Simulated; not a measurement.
# Simulated STM of V monolayer on Au(100), started ferromagnetic

What would an STM show on V monolayer on Au(100), started ferromagnetic at several biases?

Calculated with an electronic-structure code; plane-wave DFT, PBE, built-in PAW, in the first sound run; inputs show where later runs differ.

Report form: the programs' logs are mostly left out.

In doubt: warnings of the run leave room for a lower electronic state, so energies may not be the lowest and differences between runs may mislead.

### 1. The starting structure

The cell holds 10 atoms: 8 Au and 2 V. Its edges and angles: a = 4.080 Å, b = 4.080 Å, c = 25.160 Å, α = 90.0°, β = 90.0°, γ = 90.0°. Vacuum lies along c.

### 2. Relaxation

The structure is relaxed first, because levels and dipoles at a surface follow the positions of the outer atoms.

The input, input.yaml:

```yaml
crystal:
  lattice:
    - [4.08, 0.0, 0.0]
    - [0.0, 4.08, 0.0]
    - [0.0, 0.0, 25.16]
  atoms:
    - { symbol: Au, position: [0.0, 0.0, 0.3378378378] }
    - { symbol: Au, position: [0.5, 0.5, 0.3378378378] }
    - { symbol: Au, position: [0.0, 0.5, 0.4189189189] }
    - { symbol: Au, position: [0.5, 0.0, 0.4189189189] }
    - { symbol: Au, position: [0.0, 0.0, 0.5] }
    - { symbol: Au, position: [0.5, 0.5, 0.5] }
    - { symbol: Au, position: [0.0, 0.5, 0.5810810811] }
    - { symbol: Au, position: [0.5, 0.0, 0.5810810811] }
    - { symbol: V, position: [0.0, 0.0, 0.6621621622], spin: 3.0 }
    - { symbol: V, position: [0.5, 0.5, 0.6621621622], spin: 3.0 }
magnetization:
  spin_polarized: true
kpoints:
  mp_grid: { grid: [7, 7, 1] }
hamiltonian:
  xc: pbe
scf:
  occupations: { method: fermi_dirac, width: 0.1 }
  convergence: { dr2_threshold: 1.0e-08 }
efield:
  axis: 3
  dipole_correction: true
  ramp_position: 0.97
  ramp_width: 0.06
relax:
  f_tol: 0.015
  max_steps: 90
  constraints: [{ sites: [0, 1, 2, 3] }]
output:
  write_potential: true
  write_density: true
  volumetric_format: npy
```

Started as:

```sh
$ dft run input.yaml --threads 4 --pin off --max-ram 12288MiB --backend cpu --events-out ev --progress --plain --runs-dir out
```

Wall time 65 s (4 threads of Intel Xeon 6975P-C (Granite Rapids), shared host); peak memory 1.6 GiB; 4.1 min of CPU time.

Relaxation path:

| step | energy less that of the first step (eV) | largest force component (eV/Å) |
| --- | --- | --- |
| 1 | 0.0000 | 1.2583 |
| 2 | -0.2669 | 0.2732 |
| 3 | -0.2940 | 0.0143 |

The run keeps the 16 symmetry operations that it works with, so distortions that break them were not tested.

The atoms that moved most (Å):

| atom | dx | dy | dz | length |
| --- | --- | --- | --- | --- |
| Au7 | 0.000 | 0.000 | 0.267 | 0.267 |
| Au8 | 0.000 | 0.000 | 0.267 | 0.267 |
| Au5 | 0.000 | 0.000 | 0.108 | 0.108 |
| Au6 | 0.000 | 0.000 | 0.108 | 0.108 |
| V10 | 0.000 | 0.000 | 0.053 | 0.053 |
| V9 | 0.000 | 0.000 | 0.053 | 0.053 |

This step gave:

| Item | Value |
| --- | --- |
| energy at zero smearing | -111015.2147 eV |
| total moment | 5.565 μB |
| work function, upper face | 4.150 eV |
| work function, lower face | 5.053 eV |
| dipole along the normal | 0.08302 e·Å |
| step between the vacuum levels | -0.9025 eV |

Site moment by atom:

| atom | site moment (μB) |
| --- | --- |
| Au1 | 0.00 |
| Au2 | 0.00 |
| Au3 | 0.00 |
| Au4 | 0.00 |
| Au5 | 0.00 |
| Au6 | 0.00 |
| Au7 | 0.04 |
| Au8 | 0.04 |
| V9 | 2.17 |
| V10 | 2.17 |

The relaxation took 3 steps and lowered the energy by 0.29 eV; the largest force on the free atoms ends at 0.014 eV/Å.

The work function of the upper face is 4.15 eV.

### 3. Band densities for the images

This step: plane-wave DFT, PBE, built-in PAW; Tersoff-Hamann images.

In the Tersoff-Hamann model the current follows the density of the states between the Fermi level and the bias, at the tip's place. That density is a faint tail, so the mesh is dense, empty bands are added and converged tightly, and narrow windows give the spectrum.

The input, input.yaml:

```yaml
crystal:
  lattice:
    - [4.08, 0.0, 0.0]
    - [0.0, 4.08, 0.0]
    - [0.0, 0.0, 25.16]
  atoms:
    - { symbol: Au, position: [0.0, 0.0, 0.3378378378] }
    - { symbol: Au, position: [0.5, 0.5, 0.3378378378] }
    - { symbol: Au, position: [0.0, 0.5, 0.4189189189] }
    - { symbol: Au, position: [0.5, 0.0, 0.4189189189] }
    - { symbol: Au, position: [0.0, 0.0, 0.5043115637] }
    - { symbol: Au, position: [0.5, 0.5, 0.5043115637] }
    - { symbol: Au, position: [0.0, 0.5, 0.5916992247] }
    - { symbol: Au, position: [0.5, 0.0, 0.5916992247] }
    - { symbol: V, position: [0.0, 0.0, 0.66427521], spin: 3.0 }
    - { symbol: V, position: [0.5, 0.5, 0.66427521], spin: 3.0 }
magnetization:
  spin_polarized: true
kpoints:
  mp_grid: { grid: [14, 14, 1] }
hamiltonian:
  xc: pbe
scf:
  occupations: { method: fermi_dirac, width: 0.05 }
  convergence: { dr2_threshold: 1.0e-09 }
  n_extra_bands: 22
efield:
  axis: 3
  dipole_correction: true
  ramp_position: 0.97
  ramp_width: 0.06
output:
  band_densities:
    - { e_range: [-0.2, 0] }
    - { e_range: [-0.7, 0] }
    - { e_range: [-1.5, 0] }
    - { e_range: [0, 0.2] }
    - { e_range: [0, 0.7] }
    - { e_range: [0, 1.5] }
    - { e_range: [-2.0, -1.8] }
    - { e_range: [-1.8, -1.6] }
    - { e_range: [-1.6, -1.4] }
    - { e_range: [-1.4, -1.2] }
    - { e_range: [-1.2, -1.0] }
    - { e_range: [-1.0, -0.8] }
    - { e_range: [-0.8, -0.6] }
    - { e_range: [-0.6, -0.4] }
    - { e_range: [-0.4, -0.2] }
    - { e_range: [0.2, 0.4] }
    - { e_range: [0.4, 0.6] }
    - { e_range: [0.6, 0.8] }
    - { e_range: [0.8, 1.0] }
    - { e_range: [1.0, 1.2] }
    - { e_range: [1.2, 1.4] }
    - { e_range: [1.4, 1.6] }
    - { e_range: [1.6, 1.8] }
    - { e_range: [1.8, 2.0] }
  band_residual_tolerance: 0.0001
  dos: { projected: true, e_range: [-5, 4] }
  write_potential: true
  write_density: true
  volumetric_format: npy
```

Run time: 2.1 min. Hardware: 4 threads; peak memory 3.6 GiB.

This step gave:

| Quantity | Value |
| --- | --- |
| energy at zero smearing | -111015.2183 eV |
| total moment | 5.666 μB |
| work function, upper face | 4.154 eV |
| work function, lower face | 5.057 eV |
| dipole along the normal | 0.08306 e·Å |
| decay constant at -0.2 V | 1.232 Å⁻¹ |
| decay constant at -0.7 V | 1.187 Å⁻¹ |
| decay constant at -1.5 V | 1.170 Å⁻¹ |
| decay constant at +0.2 V | 1.135 Å⁻¹ |
| decay constant at +0.7 V | 1.035 Å⁻¹ |
| decay constant at +1.5 V | 0.9435 Å⁻¹ |
| step between the vacuum levels | -0.9029 eV |

Tip height over the top atom over a1 and a2. Constant current at the density 8.147e-04 e/Å^3, sample bias +0.7 V.

Ten even steps from '0' (2.979 Å) to '9' (3.008 Å), each cell a mean:
```
001234677899999999999877643210
112345678899999999999887654321
333456778899999999999887765433
555667788888999899988888776655
666777888888888888888888877766
777888888877777777777888888877
888888888776655555667788888888
999998887765544344556778889999
999999887654322122345678899999
999999877643210001234677899999
999999877643210001234677899999
999999877643210001234677899999
999999887654321112345678899999
999999887765433333456778899999
899988888776655555667788888999
888888888877766666777888888888
777777888888877777888888877777
555667788888888888888888776655
344556778889999999998887765544
122345678899999999999887654322
001234677899999999999877643210
001234677899999999999877643210
```
Columns: a1 from 0 to 0.967; rows upwards: a2 from 0 to 0.967.

Tip height over the top atom over a1 and a2. Constant current at the density 9.944e-05 e/Å^3, sample bias +1.5 V, tip polarisation 0.4 along the up spin.

Ten even steps from '0' (4.490 Å) to '9' (4.508 Å), each cell a mean:
```
999988765321100000112356788999
999988764432100000123446788999
888887665433221112233456678888
777777665544333333344556677777
666666665555444444455556666666
444555556666666666666665555544
333344556667777777776665544333
222234456678888888887665443222
111123456778899999887765432111
000112346788999999988764321100
000112346788999999988764321100
000112346788999999988764321100
000123446788999999988764432100
112233456678888888887665433221
333344556677777777777665544333
444455556666666666666665555444
666666665555544444555556666666
777776665544333333344556667777
888887665443222222234456678888
999887765432111111123456778899
999988764321100000112346788999
999988764321100000112346788999
```
Columns: a1 from 0 to 0.967; rows upwards: a2 from 0 to 0.967.

Tip height over the top atom over a1 and a2. Constant current at the density 3.213e-06 e/Å^3, sample bias -0.2 V.

Ten even steps from '_' (4.453 Å) to '@' (4.542 Å), each cell a mean:
```
@@@@@@@@%%##**++==--::....__________....::--==++**##%%@@@@@@
@@@@%%%%%%##**++==----::....______....::----==++**##%%%%%%@@
%%%%%%####****++====--::::::......::::::--====++****####%%%%
######******++++======------------------======++++******####
******++++++++++++==========================++++++++++++****
==============++++++++++++++++++++++++++++++++++============
----------======++++******##########******++++======--------
::::::::----====++****######%%%%%%######****++====----::::::
........::----==++**####%%%%@@@@@@%%%%####**++==----::......
______..::::--==++**##%%%%@@@@@@@@@@%%%%##**++==--::::..____
______....::--==++**##%%@@@@@@@@@@@@@@%%##**++==--::....____
______....::--==++**##%%@@@@@@@@@@@@@@%%##**++==--::....____
____....::----==++**##%%%%%%@@@@@@%%%%%%##**++==----::....__
....::::::--====++****####%%%%%%%%%%####****++====--::::::..
----------======++++******##########******++++======--------
==============++++++++++++**********++++++++++++============
++++++++++++++++++==========================++++++++++++++++
######******++++======------------------======++++******####
%%%%######****++====----::::::::::::::----====++****######%%
@@@@%%%%####**++==----::..............::----==++**####%%%%@@
@@@@@@%%%%##**++==--::::..__________..::::--==++**##%%%%@@@@
@@@@@@@@%%##**++==--::....__________....::--==++**##%%@@@@@@
```
Columns: a1 from 0 to 0.967; rows upwards: a2 from 0 to 0.967.

Tip height over the top atom over a1 and a2. Constant current at the density 4.391e-04 e/Å^3, sample bias -0.7 V, tip polarisation 0.4 along the up spin.

Values in Å, 12 rows by 16 columns, each cell a mean:
```
3.12 3.11 3.08 3.04 2.98 2.93 2.87 2.84 2.83 2.85 2.90 2.95 3.01 3.06 3.09 3.11
3.08 3.07 3.05 3.02 2.98 2.95 2.92 2.89 2.89 2.90 2.93 2.96 3.00 3.04 3.06 3.08
3.02 3.01 3.01 3.00 2.99 2.98 2.98 2.98 2.98 2.98 2.98 2.98 2.99 3.00 3.01 3.02
2.94 2.95 2.96 2.98 3.00 3.02 3.03 3.04 3.05 3.04 3.03 3.01 2.99 2.97 2.95 2.94
2.86 2.88 2.91 2.96 3.01 3.05 3.08 3.10 3.10 3.09 3.06 3.03 2.98 2.94 2.90 2.87
2.82 2.84 2.89 2.95 3.01 3.06 3.10 3.12 3.12 3.11 3.08 3.04 2.98 2.92 2.87 2.83
2.83 2.85 2.90 2.95 3.01 3.06 3.09 3.11 3.12 3.11 3.08 3.04 2.98 2.93 2.87 2.84
2.89 2.90 2.93 2.96 3.00 3.04 3.06 3.08 3.08 3.07 3.05 3.02 2.98 2.95 2.92 2.89
2.98 2.98 2.98 2.98 2.99 3.00 3.01 3.02 3.02 3.01 3.01 3.00 2.99 2.98 2.98 2.98
3.05 3.04 3.03 3.01 2.99 2.97 2.95 2.94 2.94 2.95 2.96 2.98 3.00 3.02 3.03 3.04
3.10 3.09 3.06 3.03 2.98 2.94 2.90 2.87 2.86 2.88 2.91 2.96 3.01 3.05 3.08 3.10
3.12 3.11 3.08 3.04 2.98 2.92 2.87 2.83 2.82 2.84 2.89 2.95 3.01 3.06 3.10 3.12
```
Columns: a1 from 0 to 0.967; rows upwards: a2 from 0 to 0.967.

Density over a1 and a2. Constant height 4.5 Å over the top atom, sample bias -0.7 V.

Ten even steps from '_' (1.05 × 1e-5 e/Å³) to '@' (1.24 × 1e-5 e/Å³), each cell a mean:
```
@@@@@@%%%%##**++==--::....__________....::--==++**##%%%%@@@@
@@@@%%%%####**++==--::::....______....::::--==++**####%%%%@@
%%%%%%####****++==----::::..........::::----==++****####%%%%
######******++++====------::::::::::------====++++******####
++++++++++++++==================================++++++++++++
==================++++++++++++++++++++++++++================
------------====++++++******************++++++====----------
....::::::----==++++**######%%%%%%######**++++==----::::::..
____....::::--==++**####%%%%@@@@@@%%%%####**++==--::::....__
______....::--==++**##%%%%@@@@@@@@@@%%%%##**++==--::....____
________..::--==++**##%%@@@@@@@@@@@@@@%%##**++==--::..______
______....::--==++**##%%%%@@@@@@@@@@%%%%##**++==--::....____
____....::::--==++**####%%%%@@@@@@%%%%####**++==--::::....__
......::::----==++****####%%%%%%%%%%####****++==----::::....
::::::------====++++******##########******++++====------::::
==================++++++++++++++++++++++++++================
++++++++++++++==================================++++++++++++
**********++++++====----------------------====++++++********
%%%%######**++++==----::::::......::::::----==++++**######%%
@@@@%%%%####**++==--::::....______....::::--==++**####%%%%@@
@@@@@@%%%%##**++==--::....__________....::--==++**##%%%%@@@@
@@@@@@@@%%##**++==--::..______________..::--==++**##%%@@@@@@
```
Columns: a1 from 0 to 0.967; rows upwards: a2 from 0 to 0.967.

Table of local density of states 4 A over the top atom by energy, zero at the Fermi level; values in e/(Å³ eV):

| energy (eV) | mean over the cell | over the first top atom | over the second top atom | over V (atom 9) | over Au (atom 7) |
| --- | --- | --- | --- | --- | --- |
| -1.90 | 6.4e-6 | 6.1e-6 | 6.1e-6 | 6.1e-6 | 6.6e-6 |
| -1.70 | 1.7e-5 | 1.5e-5 | 1.5e-5 | 1.5e-5 | 1.8e-5 |
| -1.50 | 6.7e-5 | 6.2e-5 | 6.2e-5 | 6.2e-5 | 7.1e-5 |
| -1.30 | 5.7e-5 | 5.1e-5 | 5.1e-5 | 5.1e-5 | 6.2e-5 |
| -1.10 | 6.6e-5 | 6.3e-5 | 6.3e-5 | 6.3e-5 | 6.8e-5 |
| -0.90 | 1.9e-4 | 1.9e-4 | 1.9e-4 | 1.9e-4 | 1.8e-4 |
| -0.70 | 5.0e-5 | 5.3e-5 | 5.3e-5 | 5.3e-5 | 4.7e-5 |
| -0.50 | 4.9e-5 | 5.2e-5 | 5.2e-5 | 5.2e-5 | 4.5e-5 |
| -0.30 | 5.8e-5 | 6.8e-5 | 6.8e-5 | 6.8e-5 | 4.9e-5 |
| -0.10 | 5.5e-5 | 6.4e-5 | 6.4e-5 | 6.4e-5 | 4.7e-5 |
| 0.10 | 6.8e-5 | 6.9e-5 | 6.9e-5 | 6.9e-5 | 6.6e-5 |
| 0.30 | 1.8e-4 | 1.7e-4 | 1.7e-4 | 1.7e-4 | 1.8e-4 |
| 0.50 | 2.2e-4 | 2.1e-4 | 2.1e-4 | 2.1e-4 | 2.2e-4 |
| 0.70 | 1.2e-4 | 1.1e-4 | 1.1e-4 | 1.1e-4 | 1.3e-4 |
| 0.90 | 7.6e-5 | 7.4e-5 | 7.4e-5 | 7.4e-5 | 7.8e-5 |
| 1.10 | 4.0e-4 | 4.1e-4 | 4.1e-4 | 4.1e-4 | 3.8e-4 |
| 1.30 | 2.0e-4 | 2.1e-4 | 2.1e-4 | 2.1e-4 | 1.9e-4 |
| 1.50 | 3.4e-4 | 3.6e-4 | 3.6e-4 | 3.6e-4 | 3.3e-4 |
| 1.70 | 2.1e-4 | 2.2e-4 | 2.2e-4 | 2.2e-4 | 1.9e-4 |
| 1.90 | 4.1e-4 | 4.4e-4 | 4.4e-4 | 4.4e-4 | 3.8e-4 |

Table of spin polarisation of the vacuum states at 4 A by energy, zero at the Fermi level:

| energy (eV) | mean over the cell | over the first top atom | over the second top atom | over V (atom 9) | over Au (atom 7) |
| --- | --- | --- | --- | --- | --- |
| -1.90 | 0.696 | 0.688 | 0.688 | 0.688 | 0.699 |
| -1.70 | 0.810 | 0.795 | 0.795 | 0.795 | 0.820 |
| -1.50 | 0.910 | 0.904 | 0.904 | 0.904 | 0.915 |
| -1.30 | 0.913 | 0.906 | 0.906 | 0.906 | 0.917 |
| -1.10 | 0.849 | 0.843 | 0.843 | 0.843 | 0.852 |
| -0.90 | 0.946 | 0.951 | 0.951 | 0.951 | 0.940 |
| -0.70 | 0.594 | 0.626 | 0.626 | 0.626 | 0.554 |
| -0.50 | 0.721 | 0.757 | 0.757 | 0.757 | 0.678 |
| -0.30 | 0.107 | 0.277 | 0.277 | 0.277 | -0.105 |
| -0.10 | -0.108 | 0.141 | 0.141 | 0.141 | -0.416 |
| 0.10 | -0.518 | -0.360 | -0.360 | -0.360 | -0.658 |
| 0.30 | -0.865 | -0.833 | -0.833 | -0.833 | -0.900 |
| 0.50 | -0.643 | -0.605 | -0.605 | -0.605 | -0.683 |
| 0.70 | -0.00855 | 0.171 | 0.171 | 0.171 | -0.152 |
| 0.90 | 0.258 | 0.387 | 0.387 | 0.387 | 0.142 |
| 1.10 | -0.380 | -0.348 | -0.348 | -0.348 | -0.415 |
| 1.30 | -0.488 | -0.476 | -0.476 | -0.476 | -0.501 |
| 1.50 | 0.213 | 0.213 | 0.213 | 0.213 | 0.214 |
| 1.70 | -0.0215 | -0.0453 | -0.0453 | -0.0453 | 0.00319 |
| 1.90 | 0.237 | 0.192 | 0.192 | 0.192 | 0.290 |

States from 0 to 0.2 eV. Planar mean of the window's density against height over the top atom:

| height over the top atom (Å) | planar mean of the window's density (e/Å³) |
| --- | --- |
| 1.50 | 0.00337 |
| 1.75 | 0.00202 |
| 2.00 | 0.00119 |
| 2.25 | 6.9e-4 |
| 2.50 | 4.0e-4 |
| 2.75 | 2.3e-4 |
| 3.00 | 1.3e-4 |
| 3.25 | 7.4e-5 |
| 3.50 | 4.2e-5 |
| 3.75 | 2.4e-5 |
| 4.00 | 1.4e-5 |
| 4.25 | 7.7e-6 |
| 4.50 | 4.3e-6 |
| 4.75 | 2.5e-6 |
| 5.00 | 1.4e-6 |
| 5.25 | 7.9e-7 |
| 5.50 | 4.5e-7 |
| 5.75 | 2.5e-7 |
| 6.00 | 1.4e-7 |
| 6.25 | 8.3e-8 |
| 6.50 | 4.7e-8 |
| 6.75 | 2.7e-8 |

Projected DOS per atom over height of the atomic layer and energy from the Fermi level. Layers: Au2 Au2 Au2 Au2 V2 from below.

Ten even steps from '_' (0.08 states/eV) to '@' (3.31 states/eV), each cell a mean:
```
__________
________..
________..
________--
________##
________**
________--
________++
________@@
________##
________++
________++
..______++
::......++
%%##==..::
%%##==..__
@@**%%::__
%%--##::__
%%==**++__
##++####__
****%%@@__
--++++**__
```
Columns: height of the atomic layer (Å) from 8.5 to 16.7 (not evenly spaced); rows upwards: energy from the Fermi level (eV) from -4.97 to 3.92.

Spin density in the ca plane at fractional y = 0.000, with atoms of Au and V within 0.2 Å of it.

Values in units of 1e-1 e/Å³, 6 rows by 16 columns, each cell a mean:
```
0.0 0.0 0.0 0.0 0.0 0.0 0.0 0.2 5.4 6.0 0.5 0.0 0.0 0.0 0.0 0.0
0.0 0.0 0.0 0.0 0.0 0.0 0.0 0.0 0.3 0.6 0.2 0.0 0.0 0.0 0.0 0.0
0.0 0.0 0.0 0.0 0.0 0.0 0.2 0.2 0.0 0.2 0.1 0.0 0.0 0.0 0.0 0.0
0.0 0.0 0.0 0.0 0.0 0.0 0.1 0.2 0.0 0.2 0.2 0.0 0.0 0.0 0.0 0.0
0.0 0.0 0.0 0.0 0.0 0.0 0.0 0.1 0.7 1.0 0.3 0.0 0.0 0.0 0.0 0.0
0.0 0.0 0.0 0.0 0.0 0.0 0.0 0.3 8.7 9.7 0.6 0.0 0.0 0.0 0.0 0.0
```
Columns run along c (16.0 Å, from fractional 0.31 to 0.95 of the cell), rows up along a (4.1 Å). Atoms in or near the plane, at fractional coordinates: Au at (0.34, 0.00), Au at (0.42, 0.50), Au at (0.50, 0.00), Au at (0.59, 0.50), V at (0.66, 0.00).

(Part 1 of 2 ends here.)

[Logs are printed without paths, hosts, clocks, repeated set-up lines and the standing remarks that a program may print on its own settings, such as how far it seeks lower states.]

[Hosts, paths, dates, database ids (printed as entryN), source tags and the programs' standing remarks are cut or masked in the printed files.]
